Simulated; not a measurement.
# What other settings do to the phonons of LuBH6 (built on the sites of a database entry of LaAlH6), part 2 of 2

Wanted: the effect of changed and faulty phonon settings on LuBH6 (built on the sites of a database entry of LaAlH6).

DFT PBEsol, scalar-relativistic, plane waves, PAW.

So far, highest frequency on the path or at a solved wavevector (cm⁻¹): step 3 (response at finite wavevector) 1840.

The structure was built from a prototype and need not be the compound's stable phase.

## 4. Test: three SCF iterations

The change under test: three SCF iterations. The ground state may not be reached. Against the base run the input also has no q mesh.

Input file input.yaml:

```yaml
crystal:
  lattice:
    - [2.9086897087, 1.6793343249, 1.7438125415]
    - [-2.9086897087, 1.6793343249, 1.7438125415]
    - [0.0, -3.358664034, 1.7438169867]
  atoms:
    - { symbol: Lu, position: [0.5, 0.5, 0.5] }
    - { symbol: B, position: [0.0, 0.0, 0.0] }
    - { symbol: H, position: [0.9288845314, 0.2703625164, 0.2703625164] }
    - { symbol: H, position: [0.2703625164, 0.9288845314, 0.2703625164] }
    - { symbol: H, position: [0.2703625164, 0.2703625164, 0.9288845314] }
    - { symbol: H, position: [0.0711154686, 0.7296374836, 0.7296374836] }
    - { symbol: H, position: [0.7296374836, 0.0711154686, 0.7296374836] }
    - { symbol: H, position: [0.7296374836, 0.7296374836, 0.0711154686] }
kpoints:
  mp_grid: { grid: [10, 10, 10] }
hamiltonian:
  xc: pbesol
scf:
  occupations: { method: methfessel_paxton, width: 0.15 }
  max_iter: 3
output:
  eigenvalues: true
phonons:
  method: dfpt
```

Run with:

```sh
dft run input.yaml --threads 8 --pin off --max-ram 14336MiB --backend cpu --events-out ev --progress --plain --runs-dir out
```

Numbers of over 12 decimals in the logs are rounded to 6 here.

What it wrote:

```text
Engine: dft, aarch64-unknown-linux-gnu
Pseudopotentials: kind: paw
Pseudopotential: Lu, paw, valence charge 25, recommended cutoff 420 eV (normal), Lu.paw
Pseudopotential: B, paw, valence charge 3, recommended cutoff 420 eV (normal), B.paw
Pseudopotential: H, paw, valence charge 1, recommended cutoff 420 eV (normal), H.paw
Functional definition: PBEsol
  exchange = pbesol_x
  correlation = pbesol_c
Crystal: 8 atoms, lattice volume = 51.108 Å³
Basis set: ecut = 420 eV, 983 PW (Γ), exchange–correlation on 54×54×54 points (8 copies of the dense FFT grid, shifted against one another)
Bands: 25, of which v1, the nominal top of the filled ones, is band 17 counted from 1 (16 counted from 0)
Symmetry: 12 space group operations
k-points: 504 of 1000 (irreducible under 1 space group operation, time reversal used)
Non-local potential: Lu, projectors of the file, l = 0: 3, l = 1: 2, l = 2: 2, l = 3: 3
Non-local potential: B, projectors of the file, l = 0: 2, l = 1: 2, l = 2: 1
Non-local potential: H, projectors of the file, l = 0: 2, l = 1: 1
PAW form: soft (Blöchl's): semilocal exchange-correlation on the pseudo side does not see the compensation charge
PAW frozen core: Lu, regenerated for the run's functional, and the local potential with it (the file was generated under x = pbe(κ = 0.804, μ = 0.219515), c = pbe(β = 0.066725))
PAW frozen core: B, regenerated for the run's functional, and the local potential with it (the file was generated under x = pbe(κ = 0.804, μ = 0.219515), c = pbe(β = 0.066725))
PAW one-centre angular grid: Lu, 590 points (default); XC on 64 Gauss nodes
PAW one-centre angular grid: B, 110 points (default); XC on 64 Gauss nodes
PAW one-centre angular grid: H, 110 points (default); XC on 64 Gauss nodes
Initial density: superposition of atomic densities (neutral atoms: chi_scale 0, normalization atom), corrected by the library's trained network
Initial wavefunctions: pseudopotential atomic-orbital guess
Functional: x = pbesol(κ = 0.804, μ = 0.123457), c = pbesol(β = 0.046)
SCF iter   1: F=—  HF=-14858.751514 eV  |F-HF|=—  |Δ(HF+E_count)|=         —  Δρ=6.81e-3  dr2=3.30e-2  ethr=1.77e-3  ⟨swp⟩=7.2  Hψ=170499  notcnv=0
preconditioner: auto → none  [insulator: Δε(μ)=0.129 eV  Ē_g=14.616 eV  σ=0.150 eV  W_gap=0.51  n_scr=12 (ndim 8)  ℏωp=29.4 eV  f_vac=0.000  D(μ)=0.23/eV (n_scr^D=0)  ε∞_Penn≈5.0]
SCF iter   2: F=—  HF=-14858.744285 eV  |F-HF|=—  |Δ(HF+E_count)|=   7.23e-3  S|Δr|=    0.00e0  Δρ=2.61e-3  dr2=4.57e-3  ethr=9.70e-5  ⟨swp⟩=6.5  Hψ=108198  notcnv=0
SCF iter   3: F=—  HF=-14858.742905 eV  |F-HF|=—  |Δ(HF+E_count)|=   1.38e-3  S|Δr|=    0.00e0  Δρ=1.66e-3  dr2=6.59e-4  ethr=1.34e-5  ⟨swp⟩=7.0  Hψ=108208  notcnv=0
Error: did not converge after 3 iterations: dr2 = 6.59e-4 (threshold 1.00e-11), under the density mixer `msr1`, which `scf.mixing.algorithm: auto` chose by the deck's other keys (type `scf.mixing.algorithm: msr1` to keep it); raise `scf.max_iter`, which need not help a stalled SCF, or adjust the mixing (`scf.mixing`) or, under a smearing, its width (`scf.occupations.width`, in either direction: another width is another result); this SCF holds its density and magnetisation to the symmetry operations that it keeps, and cannot end on a state that breaks one of them: if the state sought breaks one, re-run with `crystal.symmetry.detect: [rest of the remark cut]
```

Run time: 7.1 s. Hardware: 8 threads of Arm Neoverse V1, shared host; peak memory 0.74 GiB.

No converged result was reached; the numbers in the log don't describe the system.

The fault put into the input: too few SCF iterations.

## 5. Test: symmetry off

The change under test: symmetry off. The result should not change, only the cost. Against the base run the input also has no q mesh.

input.yaml: that of step 4 with these lines changed.

```diff
@@ -14,2 +14,3 @@
     - { symbol: H, position: [0.7296374836, 0.7296374836, 0.0711154686] }
+  symmetry: { detect: false }
 kpoints:
@@ -20,3 +21,2 @@
   occupations: { method: methfessel_paxton, width: 0.15 }
-  max_iter: 3
 output:
```

What it wrote:

```text
Engine: dft, aarch64-unknown-linux-gnu
Pseudopotentials: kind: paw
Pseudopotential: Lu, paw, valence charge 25, recommended cutoff 420 eV (normal), Lu.paw
Pseudopotential: B, paw, valence charge 3, recommended cutoff 420 eV (normal), B.paw
Pseudopotential: H, paw, valence charge 1, recommended cutoff 420 eV (normal), H.paw
Functional definition: PBEsol
  exchange = pbesol_x
  correlation = pbesol_c
Crystal: 8 atoms, lattice volume = 51.108 Å³
Basis set: ecut = 420 eV, 983 PW (Γ), exchange–correlation on 54×54×54 points (8 copies of the dense FFT grid, shifted against one another)
Bands: 25, of which v1, the nominal top of the filled ones, is band 17 counted from 1 (16 counted from 0)
Symmetry: 1 space group operations
k-points: 504 of 1000 (time reversal used)
Non-local potential: Lu, projectors of the file, l = 0: 3, l = 1: 2, l = 2: 2, l = 3: 3
Non-local potential: B, projectors of the file, l = 0: 2, l = 1: 2, l = 2: 1
Non-local potential: H, projectors of the file, l = 0: 2, l = 1: 1
PAW form: soft (Blöchl's): semilocal exchange-correlation on the pseudo side does not see the compensation charge
PAW frozen core: Lu, regenerated for the run's functional, and the local potential with it (the file was generated under x = pbe(κ = 0.804, μ = 0.219515), c = pbe(β = 0.066725))
PAW frozen core: B, regenerated for the run's functional, and the local potential with it (the file was generated under x = pbe(κ = 0.804, μ = 0.219515), c = pbe(β = 0.066725))
PAW one-centre angular grid: Lu, 590 points (default); XC on 64 Gauss nodes
PAW one-centre angular grid: B, 110 points (default); XC on 64 Gauss nodes
PAW one-centre angular grid: H, 110 points (default); XC on 64 Gauss nodes
Initial density: superposition of atomic densities (neutral atoms: chi_scale 0, normalization atom), corrected by the library's trained network
Initial wavefunctions: pseudopotential atomic-orbital guess
Functional: x = pbesol(κ = 0.804, μ = 0.123457), c = pbesol(β = 0.046)
SCF iter   1: F=—  HF=-14858.753299 eV  |F-HF|=—  |Δ(HF+E_count)|=         —  Δρ=6.82e-3  dr2=3.33e-2  ethr=1.77e-3  ⟨swp⟩=5.7  Hψ=67816  notcnv=0  defer=3
preconditioner: auto → none  [insulator: Δε(μ)=0.129 eV  Ē_g=14.616 eV  σ=0.150 eV  W_gap=0.51  n_scr=12 (ndim 8)  ℏωp=29.4 eV  f_vac=0.000  D(μ)=0.23/eV (n_scr^D=0)  ε∞_Penn≈5.0]
SCF iter   2: F=—  HF=-14858.744222 eV  |F-HF|=—  |Δ(HF+E_count)|=   9.08e-3  S|Δr|=    0.00e0  Δρ=2.61e-3  dr2=4.51e-3  ethr=9.79e-5  ⟨swp⟩=2.4  Hψ=26807  notcnv=0  defer=449
SCF iter   3: F=—  HF=-14858.742888 eV  |F-HF|=—  |Δ(HF+E_count)|=   1.33e-3  S|Δr|=    0.00e0  Δρ=1.62e-3  dr2=6.03e-4  ethr=1.33e-5  ⟨swp⟩=2.9  Hψ=24334  notcnv=0  defer=449
SCF iter   4: F=—  HF=-14858.742806 eV  |F-HF|=—  |Δ(HF+E_count)|=   8.16e-5  S|Δr|=    0.00e0  Δρ=5.60e-4  dr2=9.90e-5  ethr=1.77e-6  ⟨swp⟩=2.7  Hψ=25055  notcnv=0  defer=449
SCF iter   5: F=—  HF=-14858.742773 eV  |F-HF|=—  |Δ(HF+E_count)|=   3.29e-5  S|Δr|=    0.00e0  Δρ=1.44e-4  dr2=4.20e-6  ethr=2.91e-7  ⟨swp⟩=2.0  Hψ=20149  notcnv=0  defer=449
SCF iter   6: F=—  HF=-14858.742776 eV  |F-HF|=—  |Δ(HF+E_count)|=   2.38e-6  S|Δr|=    0.00e0  Δρ=2.46e-5  dr2=1.09e-7  ethr=1.24e-8  ⟨swp⟩=2.1  Hψ=20188  notcnv=0  defer=449
SCF iter   7: F=—  HF=-14858.742776 eV  |F-HF|=—  |Δ(HF+E_count)|=   3.84e-7  S|Δr|=    0.00e0  Δρ=3.77e-6  dr2=2.54e-9  ethr=3.21e-10  ⟨swp⟩=2.2  Hψ=20203  notcnv=0  defer=449
SCF iter   8: F=—  HF=-14858.742776 eV  |F-HF|=—  |Δ(HF+E_count)|=   1.11e-9  S|Δr|=    0.00e0  Δρ=8.31e-7  dr2=9.47e-11  ethr=7.48e-12  ⟨swp⟩=2.2  Hψ=20237  notcnv=0  defer=449
SCF iter   9: F=-14858.742776 eV  HF=-14858.742776 eV  |F-HF|=5.46e-12  |Δ(HF+E_count)|=  6.00e-11  S|Δr|=    0.00e0  Δρ=4.67e-8  dr2=5.05e-13  ethr=1.00e-12  ⟨swp⟩=14.1  Hψ=94339  notcnv=0
SCF 1 converged in 9 iterations: F = -14858.742776 eV  dr2 = 5.05e-13
[...]
DFPT response loops at Γ: preconditioner auto → Kerker (q_TF=auto, 2.549 Å⁻¹) (partly filled bands, converged f_vac=0.000); β = 1.00, the filter's whole step (`scf.mixing.beta` (0.50) is not read by the response loops under this deck's `scf.mixing.preconditioner`; to damp them name `kerker` or `kerker_dos`, under which they read `scf.mixing.beta`, and type it under 1.00, their step now; both keys bind the ground state too); Broyden in place of MSR1
```

Elapsed: 4 min, on 8 threads; peak memory 2 GiB.

The run was cut off at the time limit after its SCF cycle had converged; no result of it is taken.

The program's message: “Warning: RAYON”

## 6. Outcome

```yaml
highest_optical_mode_at_the_zone_centre_no_lo_to_term_base: 1827 cm⁻¹
lowest_optical_zone_centre_mode_base: -56.3 cm⁻¹
```

What this shows: With three SCF iterations the run did not converge: too few SCF iterations. With symmetry off the run was stopped at its time limit after 240 s, which says nothing on the setting. The base run itself has imaginary modes: it ran to its end, but the structure is not a minimum. The q mesh stands for a supercell only 7.6 Å across, so branches between the solved wavevectors are rough. With no gap, or one that is small against the smearing, the frequencies hang on the k mesh and the smearing, most of all near Kohn anomalies. Spin-orbit coupling is left out, which can matter for the heavy elements here. A phonon run warned that its eigensolver left some bands unconverged in a pass. The starting cell was built on a prototype and not taken from a measurement, so the phase need not exist. These are harmonic frequencies at zero temperature: anharmonic shifts, linewidths and thermal expansion are left out.

[Logs are printed without paths, hosts, clocks, repeated set-up lines and the standing remarks that a program may print on its own settings, such as how far it seeks lower states.]

[Hosts, paths, dates, database ids (printed as entryN), source tags and the programs' standing remarks are cut or masked in the printed files.]
